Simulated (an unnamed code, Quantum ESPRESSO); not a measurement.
# Ru(0001) under a row of overlayers, part 4 of 9

Wanted: work-function changes of Ru(0001) along a row of adsorbates.

Quantum ESPRESSO 7.5; plane-wave DFT, PBE, GBRV ultrasoft pseudopotentials; geometry by the unnamed code with PAW datasets.

So far. Step 4 (Projected density of states, clean face): The atomic orbitals miss 0.1 % of the occupied states; for empty states the projections can miss much more. Step 5 (Geometry from the unnamed code, Si overlayer): The relaxation lowers the energy by 2 meV an atom. Held were the atoms numbered 1 and 2; the forces quoted are those on the free ones.

## (6) Self-consistent run, Si overlayer

Level of this step: plane-wave DFT, PBE, GBRV ultrasoft pseudopotentials (Quantum ESPRESSO 7.5).

Input file Si.esm.in:

```
&control
  prefix = 'Si.esm'
  outdir = './out'
  pseudo_dir = './pseudo'
  calculation = 'scf'
  tprnfor = .true.
/
&system
  ibrav = 0
  nat = 5
  ntyp = 2
  ecutwfc = 40
  ecutrho = 200
  occupations = 'smearing'
  smearing = 'mv'
  degauss = 0.02
  assume_isolated = 'esm'
  esm_bc = 'bc1'
/
&electrons
  conv_thr = 1e-07
  mixing_beta = 0.4
  electron_maxstep = 120
  mixing_mode = 'local-TF'
/
ATOMIC_SPECIES
  Ru  101.0700  ru_pbe_v1.2.uspp.F.UPF
  Si  28.0850  si_pbe_v1.uspp.F.UPF
CELL_PARAMETERS angstrom
  2.69999999998962 0.00000000000000 0.00000000000000
  1.34999999999481 2.33826859020899 0.00000000000000
  0.00000000000000 0.00000000000000 25.41520000000000
ATOMIC_POSITIONS crystal
  Ru  0.666666666667 0.666666666667 -0.166740280199
  Ru  -0.000000000000 -0.000000000000 -0.082601654499
  Ru  0.666666666667 0.666666666667 0.000944061844
  Ru  -0.000000000000 -0.000000000000 0.086911757596
  Si  0.333333333333 0.333333333333 0.166740280199
K_POINTS automatic
  12 12 1 0 0 0
```

On the command line:

```
OMP_NUM_THREADS=1 mpirun -n 4 pw.x -nk 4 -in Si.esm.in > Si.esm.out
```

Log:

```text
[banner, memory and clock lines left out]
Program PWSCF v.7.5 starts

          URL

     Message from routine setup:
     using ibrav=0 with symmetry is DISCOURAGED, use correct ibrav instead

     G-vector sticks info

     bravais-lattice index     =            0
     lattice parameter (alat)  =       5.1023  a.u.
     unit-cell volume          =    1082.8001 (a.u.)^3
     number of atoms/cell      =            5
     number of atomic types    =            2
     number of electrons       =        68.00
     number of Kohn-Sham states=           41
     kinetic-energy cutoff     =      40.0000  Ry
     charge density cutoff     =     200.0000  Ry
     scf convergence threshold =      1.0E-07
     mixing beta               =       0.4000
     number of iterations used =            8  local-TF  mixing
     Exchange-correlation= SLA  PW   PBE  PBE
                           (   1   4   3   4   0   0   0)

     Effective Screening Medium Method
     Boundary Conditions: Vacuum-Slab-Vacuum
     total charge in unit cell        =   0.0000
     grid points for fit at edges     =        4

     celldm(1)=   5.102261  celldm(2)=   0.000000  celldm(3)=   0.000000
     celldm(4)=   0.000000  celldm(5)=   0.000000  celldm(6)=   0.000000

     crystal axes: (cart. coord. in units of alat)
               a(1) = (   1.000000   0.000000   0.000000 )
               a(2) = (   0.500000   0.866025   0.000000 )
               a(3) = (   0.000000   0.000000   9.413037 )

     reciprocal axes: (cart. coord. in units 2 pi/alat)
               b(1) = (  1.000000 -0.577350  0.000000 )
               b(2) = (  0.000000  1.154701  0.000000 )
               b(3) = (  0.000000  0.000000  0.106236 )

     PseudoPot. # 1 for Ru read from file:
     ./pseudo/ru_pbe_v1.2.uspp.F.UPF
     Pseudo is Ultrasoft + core correction, Zval = 16.0
     Generated by new atomic code, or converted to UPF format
     Using radial grid of  967 points,  6 beta functions with:
                l(1) =   0
                l(2) =   0
                l(3) =   1
                l(4) =   1
                l(5) =   2
                l(6) =   2
     Q(r) pseudized with  8 coefficients,  rinner =    1.300   1.300   1.300
                                                       1.300   1.300

     PseudoPot. # 2 for Si read from file:
     ./pseudo/si_pbe_v1.uspp.F.UPF
     Pseudo is Ultrasoft + core correction, Zval =  4.0
     Generated by new atomic code, or converted to UPF format
     Using radial grid of  899 points,  6 beta functions with:
                l(1) =   0
                l(2) =   0
                l(3) =   1
                l(4) =   1
                l(5) =   2
                l(6) =   2
     Q(r) pseudized with  8 coefficients,  rinner =    0.900   0.900   0.900
                                                       0.900   0.900

     atomic species   valence    mass     pseudopotential
     Ru               16.00   101.07000     Ru( 1.00)
     Si                4.00    28.08500     Si( 1.00)

      6 Sym. Ops. (no inversion) found

   Cartesian axes

     site n.     atom                  positions (alat units)
         1        Ru     tau(   1) = (   1.0000000   0.5773503  -1.5695324  )
         2        Ru     tau(   2) = (  -0.0000000  -0.0000000  -0.7775324  )
         3        Ru     tau(   3) = (   1.0000000   0.5773503   0.0088865  )
         4        Ru     tau(   4) = (   0.0000000   0.0000000   0.8181036  )
         5        Si     tau(   5) = (   0.5000000   0.2886751   1.5695324  )

     number of k points=    19  Marzari-Vanderbilt smearing, width (Ry)=  0.0200
                       cart. coord. in units 2pi/alat
        k(    1) = (   0.0000000   0.0000000   0.0000000), wk =   0.0138889
        k(    2) = (   0.0000000   0.0962250   0.0000000), wk =   0.0833333
        k(    3) = (   0.0000000   0.1924501   0.0000000), wk =   0.0833333
        k(    4) = (   0.0000000   0.2886751   0.0000000), wk =   0.0833333
        k(    5) = (   0.0000000   0.3849002   0.0000000), wk =   0.0833333
        k(    6) = (   0.0000000   0.4811252   0.0000000), wk =   0.0833333
        k(    7) = (   0.0000000  -0.5773503   0.0000000), wk =   0.0416667
        k(    8) = (   0.0833333   0.1443376   0.0000000), wk =   0.0833333
        k(    9) = (   0.0833333   0.2405626   0.0000000), wk =   0.1666667
        k(   10) = (   0.0833333   0.3367877   0.0000000), wk =   0.1666667
        k(   11) = (   0.0833333   0.4330127   0.0000000), wk =   0.1666667
        k(   12) = (   0.0833333  -0.6254628   0.0000000), wk =   0.1666667
        k(   13) = (   0.1666667   0.2886751   0.0000000), wk =   0.0833333
        k(   14) = (   0.1666667   0.3849002   0.0000000), wk =   0.1666667
        k(   15) = (   0.1666667  -0.6735753   0.0000000), wk =   0.1666667
        k(   16) = (   0.1666667  -0.5773503   0.0000000), wk =   0.0833333
        k(   17) = (   0.2500000  -0.7216878   0.0000000), wk =   0.0833333
        k(   18) = (   0.2500000  -0.6254628   0.0000000), wk =   0.1666667
        k(   19) = (   0.3333333  -0.5773503   0.0000000), wk =   0.0277778

     Dense  grid:    51901 G-vectors     FFT dimensions: (  24,  24, 225)

     Smooth grid:    37003 G-vectors     FFT dimensions: (  24,  24, 200)

     Initial potential from superposition of free atoms

     starting charge      63.9993, renormalised to      68.0000

     negative rho (up, down):  3.203E-01 0.000E+00
     Starting wfcs are   56 randomized atomic wfcs

     Self-consistent Calculation

     iteration #  1     ecut=    40.00 Ry     beta= 0.40
     Davidson diagonalization with overlap
     c_bands:  3 eigenvalues not converged
     c_bands:  5 eigenvalues not converged
     c_bands:  4 eigenvalues not converged
     c_bands:  5 eigenvalues not converged
     c_bands:  5 eigenvalues not converged
     ethr =  1.00E-02,  avg # of iterations = 20.1

     negative rho (up, down):  4.460E-01 0.000E+00

     total energy              =    -756.91804752 Ry
     estimated scf accuracy    <     657.42944849 Ry

     iteration #  2     ecut=    40.00 Ry     beta= 0.40
     Davidson diagonalization with overlap
     c_bands:  5 eigenvalues not converged
     c_bands:  4 eigenvalues not converged
     c_bands:  3 eigenvalues not converged
     ethr =  1.00E-02,  avg # of iterations = 26.6

     negative rho (up, down):  4.201E-01 0.000E+00

     total energy              =    -767.97751158 Ry
     estimated scf accuracy    <     275.75998312 Ry

     iteration #  3     ecut=    40.00 Ry     beta= 0.40
     Davidson diagonalization with overlap
[...]
-78.2371 -78.0675 -77.8537 -77.6795 -48.6698 -48.5791 -48.3226 -48.2740
   -48.0841 -48.0265 -47.8968 -47.8882 -47.7803 -47.6984 -47.6239 -47.4948
   -12.9512 -11.0942 -11.0399 -10.7262 -10.4239  -9.7907  -9.4234  -9.0442
    -8.3766  -7.6786  -7.2618  -6.6241  -6.6080  -6.1687  -5.3571  -5.2899
    -4.2592  -3.9891  -3.9794  -3.9405  -3.6813  -3.5217  -3.2698  -3.0235
    -2.2735

          k = 0.0000-0.5774 0.0000 (  4634 PWs)   bands (ev):

   -78.2284 -78.0607 -77.8469 -77.6725 -48.7171 -48.6117 -48.3538 -48.2921
   -48.0974 -48.0388 -47.9084 -47.8998 -47.7917 -47.7096 -47.6250 -47.5062
   -12.0184 -11.4173 -11.1205 -10.9109 -10.5564  -9.9783  -9.5112  -9.2821
    -8.6579  -7.7503  -7.4148  -6.6457  -6.4400  -5.9068  -5.2588  -5.0795
    -4.0355  -3.8491  -3.6181  -3.3909  -3.2532  -3.2099  -2.9918  -1.9511
    -1.4899

          k = 0.0833 0.1443 0.0000 (  4569 PWs)   bands (ev):

   -78.3314 -78.1429 -77.9292 -77.7561 -48.6225 -48.2240 -48.0253 -47.9398
   -47.8856 -47.7721 -47.7440 -47.6788 -47.6086 -47.5766 -47.4679 -47.3703
   -16.4006 -11.8637 -10.8010 -10.5984 -10.0881  -8.6420  -8.4687  -8.3143
    -7.9851  -7.7965  -7.4752  -7.3474  -7.2534  -7.2203  -6.9537  -6.7847
    -6.6117  -6.2445  -5.9691  -5.6873  -5.1404  -4.7921  -4.3355  -3.8144
    -3.2417

          k = 0.0833 0.2406 0.0000 (  4605 PWs)   bands (ev):

   -78.3041 -78.1208 -77.9073 -77.7338 -48.5697 -48.3029 -48.1330 -48.0033
   -47.9776 -47.8593 -47.7949 -47.7313 -47.6474 -47.6212 -47.5828 -47.4144
   -15.7123 -11.1316 -10.2330 -10.1182  -9.5596  -9.0701  -8.8675  -8.6232
    -8.3930  -8.0040  -7.7401  -7.3877  -7.1669  -6.9112  -6.7901  -6.5721
    -6.1887  -5.9258  -5.7221  -5.3959  -5.0449  -4.5530  -4.2285  -3.7054
    -2.4182

          k = 0.0833 0.3368 0.0000 (  4626 PWs)   bands (ev):

   -78.2724 -78.0954 -77.8818 -77.7080 -48.5282 -48.4511 -48.2449 -48.1031
   -48.0446 -47.9568 -47.8574 -47.7883 -47.7354 -47.6701 -47.6141 -47.4650
   -14.7191 -10.6859 -10.3083 -10.1124  -9.6734  -9.3657  -8.9333  -8.7758
    -8.3541  -7.8358  -7.6121  -7.3456  -7.0372  -6.7765  -6.5303  -6.0955
    -5.7716  -5.3308  -4.9914  -4.6711  -4.3757  -4.1342  -3.8672  -3.4871
    -2.4449

          k = 0.0833 0.4330 0.0000 (  4641 PWs)   bands (ev):

   -78.2446 -78.0734 -77.8597 -77.6855 -48.6051 -48.5393 -48.3035 -48.2250
   -48.1000 -47.9979 -47.9185 -47.8611 -47.7684 -47.7113 -47.6206 -47.5084
   -13.4870 -10.8149 -10.7202 -10.4294 -10.1200  -9.5705  -9.2061  -8.8422
    -8.2419  -7.8101  -7.2794  -7.0216  -6.7257  -6.5319  -5.7757  -5.6226
    -5.3149  -4.6695  -4.5208  -4.0534  -4.0100  -3.5772  -3.1382  -2.9521
    -2.2446

          k = 0.0833-0.6255 0.0000 (  4650 PWs)   bands (ev):

   -78.2284 -78.0607 -77.8469 -77.6725 -48.6894 -48.5891 -48.3327 -48.2804
   -48.1317 -48.0237 -47.9386 -47.8963 -47.7859 -47.7357 -47.6223 -47.5334
   -12.2276 -11.1365 -10.9152 -10.7114 -10.4102  -9.7938  -9.3481  -9.0968
    -8.6260  -7.8446  -7.3511  -7.1072  -6.3542  -6.1582  -5.6621  -5.1248
    -4.6686  -4.1420  -3.9789  -3.9323  -3.5843  -3.3680  -2.2960  -1.6224
    -1.0997

          k = 0.1667 0.2887 0.0000 (  4631 PWs)   bands (ev):

   -78.2767 -78.0988 -77.8852 -77.7115 -48.5269 -48.4072 -48.2343 -48.0644
   -48.0488 -47.9606 -47.8523 -47.7642 -47.7227 -47.6826 -47.6110 -47.4778
   -14.8776 -10.4639 -10.0454  -9.6356  -9.5749  -9.2725  -8.9874  -8.8174
    -8.5375  -8.0511  -7.8639  -7.7292  -7.3788  -6.9035  -6.6375  -6.3868
    -5.8729  -5.5310  -5.0096  -4.5946  -4.3626  -4.1342  -3.8290  -3.3865
    -1.7015

          k = 0.1667 0.3849 0.0000 (  4637 PWs)   bands (ev):

   -78.2490 -78.0768 -77.8631 -77.6890 -48.5400 -48.4981 -48.3042 -48.1603
   -48.1218 -48.0094 -47.9259 -47.8243 -47.7774 -47.7352 -47.6180 -47.5460
   -13.7661 -10.3210 -10.2506  -9.8784  -9.7472  -9.2644  -9.0721  -8.6631
    -8.3461  -8.0509  -7.7232  -7.5436  -7.1652  -6.9600  -6.7044  -5.8850
    -5.8086  -5.2347  -4.6079  -4.0271  -3.9149  -3.2343  -3.0194  -2.6629
    -2.1288

          k = 0.1667-0.6736 0.0000 (  4644 PWs)   bands (ev):

   -78.2285 -78.0607 -77.8469 -77.6725 -48.6206 -48.5376 -48.3172 -48.2364
   -48.1844 -48.0320 -47.9773 -47.8778 -47.8037 -47.7709 -47.6199 -47.5963
   -12.4871 -10.6255 -10.4517 -10.1787  -9.9678  -9.4037  -9.0312  -8.8195
    -8.4569  -8.1131  -7.6834  -7.3258  -7.0166  -6.4233  -6.1264  -5.8164
    -5.5998  -4.6872  -4.6091  -4.1851  -3.6779  -3.4015  -2.2350  -1.8915
    -1.0755

          k = 0.1667-0.5774 0.0000 (  4635 PWs)   bands (ev):

   -78.2210 -78.0548 -77.8409 -77.6664 -48.6533 -48.5565 -48.3155 -48.2661
   -48.2085 -48.0478 -47.9755 -47.9097 -47.8100 -47.7834 -47.6209 -47.6141
   -11.5751 -10.9097 -10.4787 -10.3525 -10.1655  -9.4990  -9.0624  -8.9629
    -8.7130  -7.9552  -7.7852  -7.4653  -6.8795  -6.2012  -6.0001  -5.6546
    -5.3609  -4.3850  -4.1966  -4.1654  -3.8370  -3.5241  -2.2938  -1.2180
     0.0204

          k = 0.2500-0.7217 0.0000 (  4627 PWs)   bands (ev):

   -78.2285 -78.0607 -77.8469 -77.6725 -48.5730 -48.5059 -48.3437 -48.2026
   -48.1797 -48.0857 -47.9643 -47.8689 -47.8305 -47.7703 -47.6452 -47.6119
   -12.5868 -10.3361 -10.1371  -9.7732  -9.4720  -9.2294  -9.1503  -8.6647
    -8.5412  -8.0251  -7.8358  -7.6835  -7.0432  -6.9516  -6.7225  -6.0763
    -5.6292  -4.9772  -4.7390  -4.2236  -3.6982  -3.3775  -3.0862  -1.8792
    -0.9276

          k = 0.2500-0.6255 0.0000 (  4632 PWs)   bands (ev):

   -78.2167 -78.0514 -77.8375 -77.6629 -48.5817 -48.5051 -48.3759 -48.2313
   -48.2073 -48.1264 -47.9941 -47.9001 -47.8552 -47.7831 -47.7079 -47.6141
   -11.3965 -10.4387 -10.0875  -9.7412  -9.5937  -9.3043  -9.0970  -8.9630
    -8.5950  -7.9991  -7.9417  -7.6798  -7.2143  -6.6444  -6.3630  -5.9910
    -5.8480  -4.8661  -4.5217  -4.4220  -4.0188  -3.6288  -3.4132  -0.8182
     0.8175

          k = 0.3333-0.5774 0.0000 (  4629 PWs)   bands (ev):

   -78.2123 -78.0481 -77.8340 -77.6595 -48.5181 -48.4720 -48.4644 -48.2436
   -48.1758 -48.1563 -48.0500 -47.8857 -47.8437 -47.8094 -47.7639 -47.6133
   -10.7884 -10.1623  -9.9119  -9.6832  -9.4746  -9.4023  -9.1674  -8.9064
    -8.8981  -7.8633  -7.8630  -7.6913  -7.1471  -7.1199  -6.2918  -6.1951
    -5.5952  -5.5397  -4.4361  -4.4304  -3.9862  -3.9492  -3.8578  -0.1514
     1.9109

     the Fermi energy is    -5.0669 ev

!    total energy              =    -786.52637172 Ry
     estimated scf accuracy    <       0.00000009 Ry
     smearing contrib. (-TS)   =       0.00086148 Ry
     internal energy E=F+TS    =    -786.52723319 Ry

     The total energy is F=E-TS. E is the sum of the following terms:
     one-electron contribution =   14819.92042982 Ry
     hartree contribution      =   -7429.73165892 Ry
     xc contribution           =    -108.01285827 Ry
     ewald contribution        =   -8068.70314582 Ry

     convergence has been achieved in  75 iterations

     negative rho (up, down):  3.128E-01 0.000E+00

     Forces acting on atoms (cartesian axes, Ry/au):

     atom    1 type  1   force =     0.00000000    0.00000000    0.02160384
     atom    2 type  1   force =    -0.00000000   -0.00000000   -0.01895539
     atom    3 type  1   force =     0.00000000    0.00000000   -0.00264482
     atom    4 type  1   force =     0.00000000    0.00000000    0.00074582
     atom    5 type  2   force =     0.00000000    0.00000000   -0.00002968

     Total force =     0.028872     Total SCF correction =     0.003336
     SCF correction compared to forces is large: reduce conv_thr to get better values

     XML data file, charge density, pseudopotentials, collected wavefunctions

Note: The following floating-point exceptions are signalling: IEEE_DIVIDE_BY_ZERO IEEE_UNDERFLOW_FLAG
Note: The following floating-point exceptions are signalling: IEEE_DIVIDE_BY_ZERO IEEE_UNDERFLOW_FLAG
Note: The following floating-point exceptions are signalling: IEEE_DIVIDE_BY_ZERO IEEE_UNDERFLOW_FLAG
Note: The following floating-point exceptions are signalling: IEEE_DIVIDE_BY_ZERO IEEE_UNDERFLOW_FLAG
```

Hardware: 4 MPI ranks of Arm Neoverse V2, shared host.

Read from the output:

```
free energy                                                    : -10701.2364 eV
Fermi energy                                                   : -5.067 eV
vacuum line at the lower end of the cell, over the Fermi level : 5.080 eV
vacuum line at the upper end of the cell, over the Fermi level : 5.053 eV
```

The potential energy, planar mean oscillates, so the rows of the table below give means over windows of 2.15 Å about each position, cut where the curve ends. Its maxima inside the range that stand out by 2 % of the span (Å: eV): -3.2: -1.84, -1.0: -2.17, 1.1: -1.53, 3.3: -2.71. Its minima: -4.3: -48.2, -2.1: -48.8, 0.0: -49.0, 2.3: -48.6, 4.2: -17.4.

Electrostatic potential energy of an electron; zero at the Fermi level. The potential energy, planar mean by z; means over each step:

z (Å), potential energy, planar mean (eV) and a bar from the least value:
```
   -11.58        5.1 ##############################
    -9.43        5.1 ##############################
    -7.28        5.0 ##############################
    -5.12      -12.2 ##########
    -2.97      -20.3 
    -0.82      -20.7 
     1.33      -19.3 ##
     3.48      -13.0 #########
     5.63        0.9 #########################
     7.78        5.0 ##############################
     9.93        5.1 ##############################
    12.08        5.1 ##############################
```

The covered face stands at 5.05 eV against 5.07 eV when clean.

Inside the slab this potential holds the local part of the pseudopotentials, which can be repulsive at the nuclei; only its value in the vacuum has a meaning of its own.

[end of part 4 of 9]

[Logs are printed without paths, hosts, clocks, repeated set-up lines and the standing remarks that a program may print on its own settings, such as how far it seeks lower states.]

[Hosts, paths, dates, database ids (printed as entryN), source tags and the programs' standing remarks are cut or masked in the printed files.]

[Maps of the electrostatic potential energy from the unnamed code leave out the sawtooth potential of an applied field or a dipole correction, so their vacuum need not be flat; planar profiles and work functions include it.]
